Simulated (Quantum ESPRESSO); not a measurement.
# CH2 on Zr(0001), fcc start, 2x2 cell: photoemission fingerprints, part 6 of 8

Wanted: core-level shifts and unfolded surface bands for CH2 on Zr(0001), fcc start, 2x2 cell.

Quantum ESPRESSO 7.5; DFT, PBE, plane waves, ultrasoft GBRV pseudopotentials, scalar-relativistic.

So far, work function, upper face (eV): step 2 (the clean face: planar potential) 4.16; step 6 (19 atoms, operation self-consistent run) 3.72.

## Step 8: Bands by layer

The bands are solved at chosen points on the fixed potential, and their plane-wave coefficients give each state's weight in the small cell's zone.

bands.in

```
&control
  calculation = 'bands'
  prefix = 'pes'
  outdir = './tmp'
  pseudo_dir = './pp'
  verbosity = 'high'
  tefield = .true.
  dipfield = .true.
/
&system
  ibrav = 0
  nat = 19
  ntyp = 3
  ecutwfc = 40.0
  ecutrho = 200.0
  occupations = 'smearing'
  nbnd = 124
  smearing = 'fd'
  degauss = 0.00367
  edir = 3
  emaxpos = 0.98
  eopreg = 0.04
  eamp = 0.0
/
&electrons
  conv_thr = 1.1e-07
  mixing_beta = 0.3
  electron_maxstep = 120
  mixing_mode = 'local-TF'
  diago_full_acc = .true.
/
ATOMIC_SPECIES
H 1.0080 h_pbe_v1.4.uspp.F.UPF
C 12.0110 c_pbe_v1.2.uspp.F.UPF
Zr 91.2240 zr_pbe_v1.uspp.F.UPF
CELL_PARAMETERS angstrom
 6.460000090 0.000000000 0.000000000
 3.230000050 5.594521580 0.000000000
 0.000000000 0.000000000 24.525002750
ATOMIC_POSITIONS crystal
H 0.305646680 0.169283660 0.698796760
H 0.027334410 0.169739650 0.698938610
C 0.176375650 0.149301050 0.671649000
Zr 0.001625400 -0.002717400 0.619157260
Zr 0.502271880 -0.003026230 0.618968710
Zr -0.006444370 0.513178210 0.617316830
Zr 0.499547160 0.501178920 0.617011830
Zr 0.834123710 0.332928200 0.519464500
Zr 0.332814920 0.333007480 0.519411740
Zr 0.831835550 0.836654450 0.516527830
Zr 0.332763410 0.834293210 0.519001320
Zr 0.000000000 0.000000000 0.411213050
Zr 0.500000000 0.000000000 0.411213050
Zr 0.000000000 0.500000000 0.411213050
Zr 0.500000000 0.500000000 0.411213050
Zr 0.833333330 0.333333330 0.305810400
Zr 0.333333330 0.333333330 0.305810400
Zr 0.833333330 0.833333330 0.305810400
Zr 0.333333330 0.833333330 0.305810400
K_POINTS crystal
37
 0.33333333 -0.33333333 0.00000000 1
 0.25000000 -0.37500000 0.00000000 1
 0.16666667 -0.41666667 0.00000000 1
 0.08333333 -0.45833333 0.00000000 1
 0.00000000 0.50000000 0.00000000 1
 -0.08333333 0.45833333 0.00000000 1
 ! [... 29 more points ...]
 0.25000000 0.50000000 0.00000000 1
 0.29166667 -0.41666667 0.00000000 1
```

Started as:

```bash
$ OMP_NUM_THREADS=1 mpirun -n 8 pw.x -nk 8 -in bands.in > bands.out
```

Log:

```text
[banner, memory and clock lines left out]
Program PWSCF v.7.5 starts

          URL

     Presently no symmetry can be used with electric field

     Atomic positions and unit cell read from directory:
     ./tmp/pes.save/

     G-vector sticks info

     bravais-lattice index     =            0
     lattice parameter (alat)  =      12.2076  a.u.
     unit-cell volume          =    5981.3765 (a.u.)^3
     number of atoms/cell      =           19
     number of atomic types    =            3
     number of electrons       =       198.00
     number of Kohn-Sham states=          124
     kinetic-energy cutoff     =      40.0000  Ry
     charge density cutoff     =     200.0000  Ry
     Exchange-correlation= SLA  PW   PBE  PBE
                           (   1   4   3   4   0   0   0)

     celldm(1)=  12.207631  celldm(2)=   0.000000  celldm(3)=   0.000000
     celldm(4)=   0.000000  celldm(5)=   0.000000  celldm(6)=   0.000000

     crystal axes: (cart. coord. in units of alat)
               a(1) = (   1.000000   0.000000   0.000000 )
               a(2) = (   0.500000   0.866025   0.000000 )
               a(3) = (   0.000000   0.000000   3.796440 )

     reciprocal axes: (cart. coord. in units 2 pi/alat)
               b(1) = (  1.000000 -0.577351  0.000000 )
               b(2) = (  0.000000  1.154701  0.000000 )
               b(3) = (  0.000000  0.000000  0.263405 )

     PseudoPot. # 1 for H  read from file:
     ./pp/h_pbe_v1.4.uspp.F.UPF
     Pseudo is Ultrasoft, Zval =  1.0
     Generated by new atomic code, or converted to UPF format
     Using radial grid of  615 points,  2 beta functions with:
                l(1) =   0
                l(2) =   0
     Q(r) pseudized with  8 coefficients,  rinner =    0.700

     PseudoPot. # 2 for C  read from file:
     ./pp/c_pbe_v1.2.uspp.F.UPF
     Pseudo is Ultrasoft + core correction, Zval =  4.0
     Generated by new atomic code, or converted to UPF format
     Using radial grid of  721 points,  4 beta functions with:
                l(1) =   0
                l(2) =   0
                l(3) =   1
                l(4) =   1
     Q(r) pseudized with  8 coefficients,  rinner =    1.100   1.100   1.100

     PseudoPot. # 3 for Zr read from file:
     ./pp/zr_pbe_v1.uspp.F.UPF
     Pseudo is Ultrasoft + core correction, Zval = 12.0
     Generated by new atomic code, or converted to UPF format
     Using radial grid of  887 points,  6 beta functions with:
                l(1) =   0
                l(2) =   0
                l(3) =   1
                l(4) =   1
                l(5) =   2
                l(6) =   2
     Q(r) pseudized with  6 coefficients,  rinner =    1.200   1.200   1.200
                                                       1.200   1.200

     atomic species   valence    mass     pseudopotential
     H                 1.00     1.00800     H ( 1.00)
     C                 4.00    12.01100     C ( 1.00)
     Zr               12.00    91.22400     Zr( 1.00)

     No symmetry found

                                    s                        frac. trans.

      isym =  1     identity

 cryst.   s( 1) = (     1          0          0      )
                  (     0          1          0      )
                  (     0          0          1      )

 cart.    s( 1) = (  1.0000000  0.0000000  0.0000000 )
                  (  0.0000000  1.0000000  0.0000000 )
                  (  0.0000000  0.0000000  1.0000000 )

   Cartesian axes

     site n.     atom                  positions (alat units)
         1        H      tau(   1) = (   0.3902885   0.1466039   2.6529400  )
         2        H      tau(   2) = (   0.1122042   0.1469988   2.6534785  )
         3        C      tau(   3) = (   0.2510262   0.1292984   2.5498751  )
         4        Zr     tau(   4) = (   0.0002667  -0.0023533   2.3505934  )
         5        Zr     tau(   5) = (   0.5007588  -0.0026208   2.3498776  )
         6        Zr     tau(   6) = (   0.2501447   0.4444252   2.3436063  )
         7        Zr     tau(   7) = (   0.7501366   0.4340335   2.3424484  )
         8        Zr     tau(   8) = (   1.0005878   0.2883241   1.9721158  )
         9        Zr     tau(   9) = (   0.4993187   0.2883928   1.9719155  )
        10        Zr     tau(  10) = (   1.2501628   0.7245637   1.9609669  )
        11        Zr     tau(  11) = (   0.7499100   0.7225188   1.9703574  )
        12        Zr     tau(  12) = (   0.0000000   0.0000000   1.5611457  )
        13        Zr     tau(  13) = (   0.5000000   0.0000000   1.5611457  )
        14        Zr     tau(  14) = (   0.2500000   0.4330125   1.5611457  )
        15        Zr     tau(  15) = (   0.7500000   0.4330125   1.5611457  )
        16        Zr     tau(  16) = (   1.0000000   0.2886750   1.1609908  )
        17        Zr     tau(  17) = (   0.5000000   0.2886750   1.1609908  )
        18        Zr     tau(  18) = (   1.2500000   0.7216875   1.1609908  )
        19        Zr     tau(  19) = (   0.7500000   0.7216875   1.1609908  )

   Crystallographic axes

     site n.     atom                  positions (cryst. coord.)
         1        H      tau(   1) = (  0.3056467  0.1692837  0.6987968  )
         2        H      tau(   2) = (  0.0273344  0.1697396  0.6989386  )
         3        C      tau(   3) = (  0.1763756  0.1493010  0.6716490  )
[...]
12        Zr     tau(  12) = (  0.0000000  0.0000000  0.4112130  )
        13        Zr     tau(  13) = (  0.5000000  0.0000000  0.4112130  )
        14        Zr     tau(  14) = (  0.0000000  0.5000000  0.4112130  )
        15        Zr     tau(  15) = (  0.5000000  0.5000000  0.4112130  )
        16        Zr     tau(  16) = (  0.8333333  0.3333333  0.3058104  )
        17        Zr     tau(  17) = (  0.3333333  0.3333333  0.3058104  )
        18        Zr     tau(  18) = (  0.8333333  0.8333333  0.3058104  )
        19        Zr     tau(  19) = (  0.3333333  0.8333333  0.3058104  )

     number of k points=    37  Fermi-Dirac smearing, width (Ry)=  0.0037
                       cart. coord. in units 2pi/alat
        k(    1) = (   0.3333333  -0.5773505   0.0000000), wk =   0.0540541
        k(    2) = (   0.2500000  -0.5773505   0.0000000), wk =   0.0540541
        k(    3) = (   0.1666667  -0.5773505   0.0000000), wk =   0.0540541
        k(    4) = (   0.0833333  -0.5773505   0.0000000), wk =   0.0540541
        k(    5) = (   0.0000000   0.5773505   0.0000000), wk =   0.0540541
        k(    6) = (  -0.0833333   0.5773505   0.0000000), wk =   0.0540541
        k(    7) = (  -0.1666667   0.5773505   0.0000000), wk =   0.0540541
        k(    8) = (  -0.2500000   0.5773505   0.0000000), wk =   0.0540541
[...]
Dense  grid:   285725 G-vectors     FFT dimensions: (  60,  60, 216)

     Smooth grid:   204673 G-vectors     FFT dimensions: (  50,  50, 192)

     Dynamical RAM for                 wfc:      48.35 MB

     Dynamical RAM for     wfc (w. buffer):      48.35 MB

     Dynamical RAM for           str. fact:      13.08 MB

     Dynamical RAM for           local pot:       0.00 MB

     Dynamical RAM for          nlocal pot:     116.97 MB

     Dynamical RAM for                qrad:       3.41 MB

     Dynamical RAM for          rho,v,vnew:      30.88 MB

     Dynamical RAM for           G-vectors:      17.91 MB

     Dynamical RAM for          h,s,v(r/c):       2.82 MB

     Dynamical RAM for          <psi|beta>:       0.57 MB

     Dynamical RAM for                 psi:      96.70 MB

     Dynamical RAM for                hpsi:      96.70 MB

     Dynamical RAM for                spsi:      96.70 MB

     Dynamical RAM for      wfcinit/wfcrot:      97.05 MB

     Dynamical RAM for           addusdens:     113.90 MB

     Check: negative core charge=   -0.000001

     The potential is recalculated from file :
     ./tmp/pes.save/charge-density

     negative rho (up, down):  9.683E-01 0.000E+00

     Adding external electric field

     Computed dipole along edir(3) :
        Elec. dipole         -0.5784 Ry au,         -1.4700 Debye
        Ion. dipole          -0.5780 Ry au,         -1.4691 Debye
        Dipole                0.1720 Ry au,          0.4373 Debye
        Dipole field          0.0004 Ry au,

        Potential amp.       -0.0322 Ry
        Total length         44.4917 bohr

     Starting wfcs are  214 randomized atomic wfcs

     Band Structure Calculation
     Davidson diagonalization with overlap

     Computing kpt #:     1  of     5 on this pool

     Computing kpt #:     2  of     5 on this pool

     Computing kpt #:     3  of     5 on this pool

     Computing kpt #:     4  of     5 on this pool

     Computing kpt #:     5  of     5 on this pool

     ethr =  5.56E-11,  avg # of iterations = 45.5

     End of band structure calculation

          k = 0.3333-0.5774 0.0000 ( 25572 PWs)   bands (ev):

   -45.1015 -45.0991 -45.0961 -45.0551 -45.0021 -44.8875 -44.8680 -44.8137
   -44.7590 -44.7530 -44.7508 -44.7099 -44.6163 -44.6147 -44.5946 -44.5435
   -23.3067 -23.3045 -23.2997 -23.2970 -23.2825 -23.2583 -23.2436 -23.2350
   -23.2163 -23.1860 -23.1828 -23.1782 -23.1751 -23.1390 -23.1330 -23.0683
   -23.0520 -23.0389 -22.9616 -22.9544 -22.9460 -22.9434 -22.9059 -22.8889
   -22.8750 -22.8712 -22.8207 -22.8126 -22.8093 -22.8030 -22.7693 -22.7604
   -22.7532 -22.6942 -22.6468 -22.6386 -22.6364 -22.5987 -22.5802 -22.5758
   -22.5723 -22.5369 -22.4857 -22.4785 -22.4672 -22.4492 -22.4320 -22.4276
    -8.7092  -3.1541  -0.4684   0.4822   0.5904   0.6170   0.9029   1.2586
     1.3723   1.5292   2.0626   2.0992   2.1534   2.2533   2.4973   2.5351
     2.5382   2.5621   2.6020   2.6102   2.8504   2.8853   2.8987   2.9329
     2.9776   3.0541   3.0812   3.1114   3.1171   3.1496   3.1624   3.3155
     3.3937   3.4536   3.4760   3.4986   3.5174   3.7950   3.9568   4.0158
     4.0323   4.1108   4.1727   4.1894   4.2016   4.3379   4.4140   4.4591
     4.7343   4.8776   4.9032   5.0372   5.3723   5.3949   5.4841   5.5169
     5.5330   5.7369   5.7467   5.7676

          k = 0.2500-0.5774 0.0000 ( 25528 PWs)   bands (ev):

   -45.1060 -45.1006 -45.0894 -45.0556 -45.0020 -44.8923 -44.8618 -44.8152
[...]
5.5899   5.6936   5.7149   5.7391

          k = 0.1667-0.5774 0.0000 ( 25568 PWs)   bands (ev):

[...]
5.6080   5.6280   5.6940   5.7775

          k = 0.0833-0.5774 0.0000 ( 25558 PWs)   bands (ev):

[...]
5.4879   5.6073   5.6538   5.8064

          k = 0.0000 0.5774 0.0000 ( 25570 PWs)   bands (ev):

[...]
5.3934   5.5889   5.6314   5.8271

          k =-0.0833 0.5774 0.0000 ( 25558 PWs)   bands (ev):

[...]
5.4879   5.6073   5.6538   5.8064

          k =-0.1667 0.5774 0.0000 ( 25568 PWs)   bands (ev):

[...]
5.6080   5.6280   5.6940   5.7775

          k =-0.2500 0.5774 0.0000 ( 25528 PWs)   bands (ev):

[...]
5.5899   5.6936   5.7149   5.7391

          k =-0.3333 0.5774 0.0000 ( 25572 PWs)   bands (ev):

[...]
5.5330   5.7369   5.7467   5.7676

          k =-0.4167 0.5774 0.0000 ( 25550 PWs)   bands (ev):

[...]
5.5896   5.5962   5.7315   5.8425

          k = 0.5000-0.0000 0.0000 ( 25564 PWs)   bands (ev):

[...]
5.4964   5.5653   5.6922   5.7659

          k = 0.4167-0.0000 0.0000 ( 25544 PWs)   bands (ev):

[...]
5.4459   5.4648   5.5986   5.6515

          k = 0.3333 0.0000 0.0000 ( 25550 PWs)   bands (ev):

[...]
5.3806   5.4330   5.5109   5.6175

          k = 0.2500-0.0000 0.0000 ( 25523 PWs)   bands (ev):

[...]
5.3845   5.4202   5.5409   5.5796

          k = 0.1667-0.0000 0.0000 ( 25555 PWs)   bands (ev):

[...]
5.4326   5.5181   5.6045   5.6806

          k = 0.0833 0.0000 0.0000 ( 25615 PWs)   bands (ev):

[...]
5.5327   5.5747   5.6656   5.7261

          k = 0.0000 0.0000 0.0000 ( 25605 PWs)   bands (ev):

[...]
k = 0.0714-0.0412 0.0000 ( 25623 PWs)   bands (ev):

[...]
k = 0.1429-0.0825 0.0000 ( 25585 PWs)   bands (ev):

[...]
k = 0.2143-0.1237 0.0000 ( 25551 PWs)   bands (ev):

[...]
k = 0.2857-0.1650 0.0000 ( 25553 PWs)   bands (ev):

[...]
k = 0.3571-0.2062 0.0000 ( 25549 PWs)   bands (ev):

[...]
k = 0.4286-0.2474 0.0000 ( 25552 PWs)   bands (ev):

[...]
k = 0.5000-0.2887 0.0000 ( 25570 PWs)   bands (ev):

[...]
k =-0.4286 0.2474 0.0000 ( 25552 PWs)   bands (ev):

[...]
k =-0.3571 0.2062 0.0000 ( 25549 PWs)   bands (ev):

[...]
k =-0.2857 0.1650 0.0000 ( 25553 PWs)   bands (ev):

[...]
k =-0.2143 0.1237 0.0000 ( 25551 PWs)   bands (ev):

[...]
5.3708   5.4508   5.5388   5.6150

          k =-0.1429 0.0825 0.0000 ( 25585 PWs)   bands (ev):

[...]
5.4404   5.5238   5.6062   5.6854

          k =-0.0714 0.0412 0.0000 ( 25623 PWs)   bands (ev):

[...]
5.5459   5.5721   5.6714   5.7173

          k = 0.0417 0.0722 0.0000 ( 25615 PWs)   bands (ev):

[...]
5.5233   5.6075   5.6663   5.7037

          k = 0.0833 0.1443 0.0000 ( 25555 PWs)   bands (ev):

[...]
5.4450   5.5545   5.5963   5.6750

          k = 0.1250 0.2165 0.0000 ( 25523 PWs)   bands (ev):

[...]
5.3580   5.4956   5.5396   5.5724

          k = 0.1667 0.2887 0.0000 ( 25550 PWs)   bands (ev):

[...]
5.3648   5.4987   5.5146   5.6261

          k = 0.2083 0.3608 0.0000 ( 25544 PWs)   bands (ev):

[...]
5.4581   5.4922   5.6166   5.6757

          k = 0.2500 0.4330 0.0000 ( 25564 PWs)   bands (ev):

[...]
-23.3522 -23.3404 -23.3077 -23.3060 -23.2990 -23.2661 -23.2564 -23.2506
   -23.2432 -23.2345 -23.1951 -23.1750 -23.1579 -23.1331 -23.1126 -23.0607
   -23.0495 -22.9957 -22.9863 -22.9709 -22.9391 -22.9172 -22.9099 -22.8700
   -22.8652 -22.8542 -22.8497 -22.8244 -22.8124 -22.7724 -22.7641 -22.7202
   -22.7172 -22.6750 -22.6662 -22.6604 -22.6171 -22.6080 -22.5885 -22.5649
   -22.5352 -22.5188 -22.4988 -22.4803 -22.4678 -22.4589 -22.4378 -22.3865
    -8.7126  -3.1430  -0.5788  -0.0884   0.5849   0.8806   0.9592   1.1039
     1.4592   1.5698   1.7600   1.9850   2.0121   2.0757   2.1694   2.1800
[... further rows ...]
```

Run time: 6.6 min. Hardware: 8 MPI ranks of Arm Neoverse V2, shared host; 53 min of CPU time.

A(k,E), total over k along the path and E. Zero: Fermi level.

Ten even steps from '_' (0.1 eV⁻¹) to '@' (8.4 eV⁻¹), each cell a mean:
```
............--==++==------------==--::....::------::........
......::----::--==**##%%%%%%%%##++------====--------::......
....::::::::::::--==**@@@@@@##++--------==--------------::..
======------------++++++====++++==------::::::::::----====++
++++==--::::::--====----::::--======--::::........::--====++
--==============--::..........::--==--::::....::::::::--==--
++++====++++==--..______________..::------::::::::::::--==++
++++==--------..__________________....::::::::::::::--==++++
::--====--::::::..________________..::::::::::::::--------::
__....::::::....::..__________..::::..::::--------==--....__
________......................::......::::--------::..______
__________............::::::..........::..........__________
______________........................______________________
______________....__................________________________
________________..................__________________________
__________________..............____________________________
______________________......________________________________
____________________________________________________________
____________________________________________________________
____________________________________________________________
____________________________________________________________
____________________________________________________________
```
Columns: k along the path (Å⁻¹) from 0 to 3.07; rows upwards: E (eV) from -7.7 to 1.82.

A(k,E), top over k along the path and E. Zero: Fermi level.

Ten even steps from '_' (0.03 eV⁻¹) to '@' (2.02 eV⁻¹), each cell a mean:
```
__........::::==++========--======--::..::------::::......__
::::::--==------==**%%@@@@@@%%##**==========----------::::..
::::::::::::::::--==##@@@@@@##++==----==------------====--::
======----::::::--==++======++++==----------::::::----======
**++++==--::::--====--::..::::--====----::::::::::::--==++**
----====++++++==--::..........::------::::::::::::::::------
----======++++--::..____________..::----::::......::::------
====----------::..________________..::::::::::::::::--======
::------::::::::..______________..::::::::::::::----------::
................::..__________..::::....::::::::::::::......
______............::::......::::........::::::::::....______
__________..........::::::::::........................______
__________________..____....__....__________________________
____________________________________________________________
....____........::..............::::....________________....
__________________..::::::::::....__________________________
______________________......________________________________
____________________________________________________________
____________________________________________________________
____________________________________________________________
......................______................................
____________________________________________________________
```
Columns: k along the path (Å⁻¹) from 0 to 3.07; rows upwards: E (eV) from -7.7 to 1.82.

A(k,E), middle over k along the path and E. Zero: Fermi level.

Values in eV⁻¹, 12 rows by 16 columns, each cell a mean:
```
0.36 0.54 0.63 0.82 1.35 1.48 1.41 1.43 1.45 1.04 0.80 1.00 0.96 0.63 0.40 0.35
0.42 0.57 0.82 0.85 0.86 1.51 2.08 1.92 1.16 0.91 1.04 0.88 0.84 0.83 0.58 0.44
1.00 1.00 0.76 0.70 0.97 0.85 0.55 0.65 0.98 0.82 0.55 0.45 0.45 0.68 1.11 1.01
1.71 1.33 1.21 1.09 0.63 0.22 0.13 0.15 0.35 0.77 0.86 0.79 0.77 0.81 1.04 1.68
1.28 1.36 0.98 0.75 0.42 0.12 0.08 0.09 0.19 0.54 0.69 0.61 0.55 0.69 1.24 1.28
0.20 0.32 0.66 0.45 0.40 0.44 0.29 0.35 0.47 0.42 0.65 1.07 1.18 1.09 0.52 0.20
0.06 0.07 0.14 0.45 0.35 0.31 0.37 0.34 0.32 0.41 0.49 0.28 0.25 0.17 0.08 0.06
0.03 0.03 0.04 0.12 0.40 0.32 0.34 0.33 0.35 0.33 0.08 0.06 0.05 0.05 0.03 0.03
0.02 0.02 0.02 0.03 0.13 0.40 0.39 0.41 0.30 0.06 0.03 0.03 0.03 0.02 0.02 0.02
0.01 0.01 0.01 0.02 0.03 0.07 0.16 0.12 0.04 0.02 0.02 0.02 0.02 0.01 0.01 0.01
0.01 0.01 0.01 0.01 0.02 0.02 0.03 0.03 0.02 0.01 0.01 0.01 0.01 0.01 0.01 0.01
0.01 0.01 0.01 0.01 0.01 0.01 0.01 0.01 0.01 0.01 0.01 0.01 0.01 0.01 0.01 0.01
```
Columns: k along the path (Å⁻¹) from 0 to 3.07; rows upwards: E (eV) from -7.7 to 1.82.

A(k,E), bottom over k along the path and E. Zero: Fermi level.

Ten even steps from '0' (0.01 eV⁻¹) to '9' (3.75 eV⁻¹), each cell a mean:
```
111111344433223343211334320111
001222223577777642223443332100
112332223469997533334322234321
665433334565556653333222233566
555422245543333454432111112355
334555554211111234321111112343
554556531000000012332222222345
443222210000000000122222223444
123321121000000001222222233322
000122112100000012123333443100
000011111211011211122333210000
000000111112222111111000000000
000000011111111111100000000000
000000001111111111000000000000
000000000111111110000000000000
000000000011111100000000000000
000000000000110000000000000000
000000000000000000000000000000
000000000000000000000000000000
000000000000000000000000000000
000000000000000000000000000000
000000000000000000000000000000
```
Columns: k along the path (Å⁻¹) from 0 to 3.07; rows upwards: E (eV) from -7.7 to 1.82.

[end of part 6 of 8]

[Logs are printed without paths, hosts, clocks, repeated set-up lines and the standing remarks that a program may print on its own settings, such as how far it seeks lower states.]

[Hosts, paths, dates, database ids (printed as entryN), source tags and the programs' standing remarks are cut or masked in the printed files.]

[Maps of the electrostatic potential energy from the unnamed code leave out the sawtooth potential of an applied field or a dipole correction, so their vacuum need not be flat; work functions include it.]
